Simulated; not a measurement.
# 2H-TiCl2 monolayer in a perpendicular field, part 2 of 2

What dipole does a perpendicular field induce in the 2H-TiCl2 monolayer, and does the gap follow? A positive field points along +c.

Plane-wave DFT, PBE-D3(BJ), built-in PAW.

So far. Step 2 (Relaxation): The lattice constant a goes from 3.377 to 3.238 Å.

## 3. Atoms held, field 0

A sawtooth potential applies the field, turning back in the middle of the vacuum. With the dipole correction the typed value is the field outside the slab. The induced dipole is small, so the SCF threshold is tight.

The cell differs from the one that the last finished run ended in (c 37.619 → 21.172 Å).

input.yaml reads:

```yaml
crystal:
  lattice:
    - [3.2384163229, 0.0, 0.0]
    - [-1.6192081614, 2.8045508037, 0.0]
    - [0.0, 0.0, 21.1715268925]
  atoms:
    - { symbol: Cl, position: [0.3333333333, 0.6666666667, 0.4250992404] }
    - { symbol: Ti, position: [0.0, 0.0, 0.5] }
    - { symbol: Cl, position: [0.3333333333, 0.6666666667, 0.5749007596] }
kpoints:
  mp_grid: { grid: [18, 18, 1] }
  band_path:
    path: [[0, 0, 0], [0.5, 0, 0], [0.33333333, 0.33333333, 0], [0, 0, 0]]
    npoints: 16
hamiltonian:
  xc: pbe
  dispersion: d3bj
scf:
  occupations: { method: fermi_dirac, width: 0.02585 }
  convergence: { dr2_threshold: 1.0e-10 }
efield:
  axis: 3
  dipole_correction: true
  ramp_position: 0.97
  ramp_width: 0.06
  amplitude: 0
output:
  dos: { projected: true, e_range: [-6, 5] }
  write_potential: true
  write_density: true
  volumetric_format: npy
  elf: true
```

Command:

```console
dft run input.yaml --threads 2 --pin off --max-ram 3072MiB --backend cpu --events-out ev --progress --plain --runs-dir out
```

Numbers of over 12 decimals in the logs are rounded to 6 here.

The program printed:

```text
[...]
Crystal: 3 atoms, lattice volume = 192.286 Å³
Basis set: ecut = 420 eV, 3815 PW (Γ)
Bands: 17, of which v1, the nominal top of the filled ones, is band 13 counted from 1 (12 counted from 0)
Symmetry: 6 space group operations
k-points: 37 of 324 (time reversal used)
[...]
SCF iter   1: F=—  HF=-4663.978650 eV  |F-HF|=—  |Δ(HF+E_count)|=         —  Δρ=2.91e-3  dr2=1.58e-2  ethr=1.77e-3  p=0.000 e·Å  D=3.04e-14 V/Å  ΔV_dip=-0.00 eV  dr2_dipole=4.08e-9  V_vac-E_F(+/−)=3.90/3.90 eV  ⟨swp⟩=8.5  Hψ=4005  notcnv=0
efield: sawtooth ramp at fractional position 0.9700 (set: `efield.ramp_position`, or a place that a band, a saddle search or an elastic batch's reference lends), width 0.0600; the density the first Hamiltonian is built on has a dipole p = 0.000 e·Å; the dipole correction subtracts the counter field D = 3.04e-14 V/Å, which shifts the + side's vacuum level by -0.00 eV against the − side's; the planar-averaged density in the ramp window peaks in size at 8.6e-6 e/Å³
[...]
SCF iter   2: F=—  HF=-4663.980565 eV  |F-HF|=—  |Δ(HF+E_count)|=   1.92e-3  Δρ=2.02e-3  dr2=1.52e-2  ethr=6.08e-5  p=-0.000 e·Å  D=-4.38e-5 V/Å  ΔV_dip=0.00 eV  dr2_dipole=4.39e-8  V_vac-E_F(+/−)=3.67/3.67 eV  ⟨swp⟩=2.7  Hψ=1391  notcnv=0
[...]
SCF iter  11: F=-4663.979096 eV  HF=-4663.979096 eV  |F-HF|=3.18e-11  |Δ(HF+E_count)|=  7.28e-11  Δρ=5.62e-8  dr2=7.96e-12  ethr=1.00e-12  p=0.000 e·Å  D=1.97e-7 V/Å  ΔV_dip=-0.00 eV  dr2_dipole=9.75e-13  V_vac-E_F(+/−)=3.78/3.78 eV  ⟨swp⟩=3.9  Hψ=2007  notcnv=0
SCF 1 converged in 11 iterations: F = -4663.979096 eV  dr2 = 7.96e-12
[...]
NSCF: frozen V_eff on 49 k-points
efield: sawtooth ramp at fractional position 0.9700 (kept from the solve that this one continues, or follows in the run), width 0.0600; the density the first Hamiltonian is built on has a dipole p = 0.000 e·Å; the dipole correction subtracts the counter field D = 1.97e-7 V/Å, which shifts the + side's vacuum level by -0.00 eV against the − side's; the planar-averaged density in the ramp window peaks in size at 1.6e-6 e/Å³
WARN: The output density's exchange-correlation potential varies sharply where the density is thin. Do not read a vacuum level from v_tot or v_xc, or from such a field of the output density. On a cell that repeats whose density bears no net charge and no dipole along the vacuum's axis use v_es (v_loc + v_h of the components); under efield.dipole_correction with no amplitude use v_es + v_field, which holds any externa [...]
SCF converged after 11 iterations
Free energy (F): -4663.979096 eV
[...]
Internal energy: -4663.979096 eV  (E = F + TS)
E sigma→0 (E₀):  -4663.979096 eV
Fermi energy:    0.136709 eV
Dipole field:    D = -0.000001 V/Å  (p = -0.000001 e·Å, saw-weighted, corrected)
Work function:   Φ+ = 3.7762 eV   Φ− = 3.7762 eV
Levels:          The Fermi level and band energies are counted from a zero that moves with the ramp; work functions are not
[...]
--- Band table (eV; the first three rows and the last of 37) ---
  k-point 0: bands = [... 9 lower, -4.3502, -3.9682, -3.9682, -0.5542, 0.7379, 0.7379, 1.0323, 1.0323]
  k-point 1: bands = [... 9 lower, -4.3539, -4.0684, -4.0125, -0.5619, 0.7126, 0.7478, 1.0254, 1.0732]
  k-point 2: bands = [... 9 lower, -4.3656, -4.3366, -4.1348, -0.5990, 0.6688, 0.7815, 1.0287, 1.1840]
  k-point 36: bands = [... 9 lower, -6.2440, -6.0152, -4.9337, -0.2946, 0.9966, 1.5211, 1.8358, 2.2794]
```

The job ended after 17 s (2 threads of Arm Neoverse N1, shared host; peak memory 0.46 GiB).

Numbers from this step:

```
dipole along the normal            : -1.23e-6 e·Å
gap along the path                 : 0.9174 eV
smallest direct gap along the path : 1.257 eV
ionisation energy, upper face      : 4.208 eV
electron affinity, upper face      : 3.290 eV
gap, the smaller of path and mesh  : 0.9174 eV
```

Running mean over a fixed 2.8 Å (it still follows the layers) of the planar mean; the ramp of the sawtooth is left out. The electron's electrostatic potential energy less the Fermi level by z:

z (Å), electron's electrostatic potential energy less the Fermi level (eV) and a bar from the least value:
```
     2.94       3.78 ##############################
     3.38       3.78 ##############################
     3.82       3.78 ##############################
     4.12       3.78 ##############################
     4.56       3.78 ##############################
     5.00       3.78 ##############################
     5.44       3.77 ##############################
     5.88       3.76 ##############################
     6.18       3.74 ##############################
     6.62       3.60 ##############################
     7.06       2.96 ############################
     7.50       1.21 ########################
     7.94      -0.93 ###################
     8.38      -2.61 ###############
     8.67      -3.71 ############
     9.12      -5.84 #######
     9.56      -7.91 ##
    10.00      -8.70 
    10.44      -8.38 #
    10.73      -8.38 #
    11.17      -8.70 
    11.61      -7.91 ##
    12.06      -5.84 #######
    12.50      -3.71 ############
    12.79      -2.61 ###############
    13.23      -0.93 ###################
    13.67       1.21 ########################
    14.11       2.96 ############################
    14.56       3.60 ##############################
    15.00       3.74 ##############################
    15.29       3.76 ##############################
    15.73       3.77 ##############################
    16.17       3.78 ##############################
    16.61       3.78 ##############################
    17.05       3.78 ##############################
    17.35       3.78 ##############################
    17.79       3.78 ##############################
    18.23       3.78 ##############################
```

The density of states has structure finer than the step of the table below, so its rows give means over 0.2 eV, whole bins alone (the curve runs from -6 to 0.59 eV). Peaks (eV: height): -5.04: 22.5, -1.01: 4.80, 0.53: 8.21.

Table of density of states by energy, zero at the Fermi level of the run, which the smearing sets inside the gap; means over each step:

```tsv
energy (eV)	density of states (states/eV a cell)
-5.8	2.20
-5.6	2.71
-5.4	3.75
-5.2	3.74
-5.0	8.95
-4.8	4.62
-4.6	4.07
-4.4	1.21
-4.2	0.710
-4.0	0
-3.8	0
-3.6	0
-3.4	0
-3.2	0
-3.0	0
-2.8	0
-2.6	0
-2.4	0
-2.2	0
-2.0	0
-1.8	0
-1.6	0
-1.4	0.605
-1.2	2.56
-1.0	3.55
-0.8	2.32
-0.6	0.756
-0.4	0.114
-0.2	0
0.0	0
0.2	0
0.4	0.257
```

Projected DOS per atom over height of the atomic layer and energy from the Fermi level. Layers: Cl Ti Cl from below.

Values in states/eV, 22 rows by 3 columns, each cell a mean:
```
0.11 0.94 0.11
0.00 0.00 0.00
0.00 0.00 0.00
0.01 0.32 0.01
0.08 1.85 0.08
0.11 2.90 0.11
0.04 0.83 0.04
0.00 0.00 0.00
0.00 0.00 0.00
0.00 0.00 0.00
0.00 0.00 0.00
0.00 0.00 0.00
0.00 0.00 0.00
0.00 0.00 0.00
0.00 0.00 0.00
0.11 0.03 0.11
0.58 0.17 0.58
1.98 0.41 1.98
3.26 0.55 3.26
1.72 0.47 1.72
1.24 0.36 1.24
0.96 0.23 0.96
```
Columns: height of the atomic layer (Å) from 9 to 12.2; rows upwards: energy from the Fermi level (eV) from -5.96 to 0.52.

Electronic bands along the path, in eV, zero at the Fermi level of the run, which the smearing sets inside the gap:

```tsv
point	band 10	band 11	band 12	band 13	band 14	band 15	band 16	band 17
Γ	-4.49	-4.10	-4.10	-0.69	0.60	0.60	0.90	0.90
halfway	-5.03	-4.74	-4.57	-1.05	0.70	0.89	1.12	1.44
M	-5.24	-5.05	-4.70	-1.36	1.45	1.45	1.63	1.77
halfway	-5.71	-5.55	-5.05	-0.91	1.14	1.54	1.62	1.91
K	-6.38	-6.15	-5.07	-0.43	0.86	1.38	1.70	2.14
halfway	-5.37	-4.90	-4.78	-1.01	0.57	1.15	1.17	1.62
Γ	-4.49	-4.10	-4.10	-0.69	0.60	0.60	0.90	0.90
```

Valence density in the ca plane at fractional y = 0.667, with atoms of Cl within 0.2 Å of it. It is the smooth field of the valence electrons, not physical close to the nuclei.

Ten even steps from '0' (0.0 e/Å³) to '9' (1.6 e/Å³), each cell a mean:
```
00000000000000000000111122111000000000000000
00000000000000000000001122100000000000000000
00000000000000000012321111122210000000000000
00000000000000000137873111258852000000000000
00000000000000000279596211497693000000000000
00000000000000000278496211496594100000000000
00000000000000000148984111369962000000000000
00000000000000000013332111123320000000000000
```
Columns run along c (16.0 Å, from fractional 0.08 to 0.84 of the cell), rows up along a (3.2 Å). Atoms in or near the plane, at fractional coordinates: Cl at (0.43, 0.33), Cl at (0.57, 0.33).

Electrostatic potential energy in the ca plane at fractional y = 0.667, with atoms of Cl within 0.2 Å of it. With pseudopotentials it is smooth inside the atoms' cores, unlike the true potential.

Values in eV, 5 rows by 16 columns, each cell a mean:
```
  4   4   4   4   4   4   3   1  -8  -7   1   3   4   4   4   4
  4   4   4   4   4   4   2  -4  -5  -5  -4   2   4   4   4   4
  4   4   4   4   4   4  -8 -38  -6  -7 -38  -7   4   4   4   4
  4   4   4   4   4   4 -12 -45  -8  -9 -45 -11   4   4   4   4
  4   4   4   4   4   4  -1 -14  -4  -4 -14   0   4   4   4   4
```
Columns run along c (16.0 Å, from fractional 0.08 to 0.84 of the cell; values clipped at the 3rd and 97th percentile), rows up along a (3.2 Å). Atoms in or near the plane, at fractional coordinates: Cl at (0.43, 0.33), Cl at (0.57, 0.33).

ELF in the ca plane at fractional y = 0.667, with atoms of Cl within 0.2 Å of it. It is the smooth field of the valence electrons, not physical close to the nuclei.

Ten even steps from '0' (0.00) to '9' (0.90), each cell a mean:
```
00000000000000000012221132012221000000000000
00000000000000000011210132012110000000000000
00000000000000002467774111257775310000000000
00000000000000025899998312699998631000000000
00000000000000147998578513886699852000000000
00000000000000147997478513885699852000000000
00000000000000136899898412799999741000000000
00000000000000012578884111378886310000000000
```
Columns run along c (16.0 Å, from fractional 0.08 to 0.84 of the cell), rows up along a (3.2 Å). Atoms in or near the plane, at fractional coordinates: Cl at (0.43, 0.33), Cl at (0.57, 0.33).

The gap is 0.92 eV, with the valence edge 4.21 eV and the conduction edge 3.29 eV under the upper vacuum level.

## 4. Single point, field 0.1 V/Å

input.yaml, as its differences from that of step 3:

```diff
@@ -25,5 +25,4 @@
   ramp_width: 0.06
-  amplitude: 0
+  amplitude: 0.1
 output:
-  dos: { projected: true, e_range: [-6, 5] }
   write_potential: true
@@ -31,2 +30 @@
   volumetric_format: npy
-  elf: true
```

The program printed:

```text
[...]
Crystal: 3 atoms, lattice volume = 192.286 Å³
Basis set: ecut = 420 eV, 3815 PW (Γ)
Bands: 17, of which v1, the nominal top of the filled ones, is band 13 counted from 1 (12 counted from 0)
Symmetry: 6 space group operations
k-points: 37 of 324 (time reversal used)
[...]
--- Band table (eV; the first three rows and the last of 37) ---
  k-point 0: bands = [... 9 lower, -4.3513, -3.9679, -3.9679, -0.5547, 0.7375, 0.7375, 1.0320, 1.0320]
  k-point 1: bands = [... 9 lower, -4.3551, -4.0681, -4.0120, -0.5623, 0.7122, 0.7474, 1.0250, 1.0728]
  k-point 2: bands = [... 9 lower, -4.3672, -4.3365, -4.1340, -0.5995, 0.6683, 0.7811, 1.0283, 1.1837]
  k-point 36: bands = [... 9 lower, -6.2448, -6.0151, -4.9337, -0.2950, 0.9963, 1.5206, 1.8353, 2.2790]
[key lines of the parts left out:]
SCF converged after 12 iterations
Free energy (F): -4663.980262 eV
Fermi energy:    0.136215 eV
Dipole field:    D = 0.021951 V/Å  (p = 0.023326 e·Å, saw-weighted, corrected)
```

The job ended after 17 s (2 threads; peak memory 0.44 GiB).

The dipole is 0.0233 e·Å, and the gap 0.917 eV.

## 5. Single point, field -0.1 V/Å

input.yaml, as its differences from that of step 4:

```diff
@@ -25,3 +25,3 @@
   ramp_width: 0.06
-  amplitude: 0.1
+  amplitude: -0.1
 output:
```

The program printed:

```text
[...]
Crystal: 3 atoms, lattice volume = 192.286 Å³
Basis set: ecut = 420 eV, 3815 PW (Γ)
Bands: 17, of which v1, the nominal top of the filled ones, is band 13 counted from 1 (12 counted from 0)
Symmetry: 6 space group operations
k-points: 37 of 324 (time reversal used)
[...]
--- Band table (eV; the first three rows and the last of 37) ---
  k-point 0: bands = [... 9 lower, -4.3513, -3.9679, -3.9679, -0.5547, 0.7375, 0.7375, 1.0320, 1.0320]
  k-point 1: bands = [... 9 lower, -4.3551, -4.0681, -4.0120, -0.5623, 0.7122, 0.7474, 1.0250, 1.0728]
  k-point 2: bands = [... 9 lower, -4.3672, -4.3365, -4.1340, -0.5995, 0.6683, 0.7811, 1.0283, 1.1837]
  k-point 36: bands = [... 9 lower, -6.2448, -6.0151, -4.9337, -0.2950, 0.9963, 1.5206, 1.8353, 2.2790]
[key lines of the parts left out:]
SCF converged after 12 iterations
Free energy (F): -4663.980262 eV
Fermi energy:    0.136215 eV
Dipole field:    D = -0.021951 V/Å  (p = -0.023326 e·Å, saw-weighted, corrected)
```

The job ended after 17 s (2 threads; peak memory 0.44 GiB; 34 s of CPU time).

The dipole is -0.0233 e·Å, and the gap 0.917 eV.

## 6. Response, atoms held

This step: plane-wave DFT, PBE-D3(BJ), built-in PAW; response to a field along the normal, atoms held.

The dipoles give the slope, and the difference of two potentials shows where the field is screened.

Numbers from this step:

```
equivalent conductor thickness p/(ε₀AE) : 4.647 Å
distance between the outer atoms        : 3.172 Å
```

Table of dipole of the cell by applied field:

```tsv
applied field (V/Å)	dipole of the cell (e·Å)
-0.1000	-0.0233
0.0000	-1.2e-6
0.1000	0.0233
```

Local field over the applied field, running mean. From the potentials at -0.1 and 0.1 V/Å; running mean over 2.5 Å. The local field over applied field by z:

```tsv
z (Å)	local field over applied field
4.5	0.999
5.0	0.998
5.5	0.994
6.0	0.981
6.5	0.946
7.0	0.862
7.5	0.720
8.0	0.547
8.5	0.374
9.0	0.237
9.5	0.155
10.0	0.129
10.5	0.124
11.0	0.127
11.5	0.141
12.0	0.202
12.5	0.321
13.0	0.486
13.5	0.663
14.0	0.818
14.5	0.924
15.0	0.973
15.5	0.991
16.0	0.997
16.5	0.999
17.0	1.000
```

Electrons, planar mean, per unit field. Induced electron density against z:

```tsv
z (Å)	induced electron density (e/Å³ per V/Å)
4.12	1.5e-6
4.56	3.6e-6
5.00	9.1e-6
5.44	2.3e-5
5.88	6.2e-5
6.32	1.6e-4
6.76	4.3e-4
7.20	0.00106
7.65	0.00237
8.09	0.00372
8.53	0.00249
8.97	0.00133
9.41	1.6e-5
9.85	-0.00122
10.29	1.1e-4
10.88	-1.1e-4
11.32	0.00122
11.76	-1.6e-5
12.20	-0.00133
12.64	-0.00249
13.09	-0.00372
13.53	-0.00237
13.97	-0.00106
14.41	-4.3e-4
14.85	-1.6e-4
15.29	-6.2e-5
15.73	-2.3e-5
16.17	-9.1e-6
16.61	-3.6e-6
17.05	-1.5e-6
```

The smaller of the gaps on the path and on the k-mesh, counted as 0 under 0.03 eV. The gap stays at 0.917 eV for applied field from -0.1 to 0.1 V/Å.

By hand: between -0.1 and 0.1 V/Å the dipole changes by 0.04665 e·Å, a slope of 0.2333 e·Å²/V. A perfect conductor of thickness t has p = ε₀AEt, so t = 180.95 × 0.2333 / 9.082 = 4.65 Å (e/ε₀ = 180.95 V·Å, A in Å²).

The induced dipole is that of a conductor 4.65 Å thick.

## 7. Outcome

```json
{
  "gap without field": "0.917 eV",
  "ionisation energy, upper face": "4.21 eV",
  "electron affinity, upper face": "3.29 eV",
  "equivalent conductor thickness, atoms held": "4.65 Å"
}
```

The induced dipole equals that of a perfect conductor 4.65 Å thick, while the outer atoms lie 3.17 Å apart; an out-of-plane ε follows only once a thickness t is chosen, by 1 − 1/ε = 4.65 Å / t. The gap stays within 0.01 eV of 0.92 eV over the fields run, up to 0.1 V/Å in size. Semilocal functionals give gaps that are too small, and excitons are not included.

[Logs are printed without paths, hosts, clocks, repeated set-up lines and the standing remarks that a program may print on its own settings, such as how far it seeks lower states.]

[Hosts, paths, dates, database ids (printed as entryN), source tags and the programs' standing remarks are cut or masked in the printed files.]

[Maps of the electrostatic potential energy from the program leave out the sawtooth potential of an applied field or a dipole correction, so their vacuum need not be flat; planar profiles and work functions include it.]

[The density of states shown here was stored with 400 of the rows of the run's finer table, so its peaks can read low, often by over a quarter, or be missed, and its means over a window can be off by a tenth or more.]
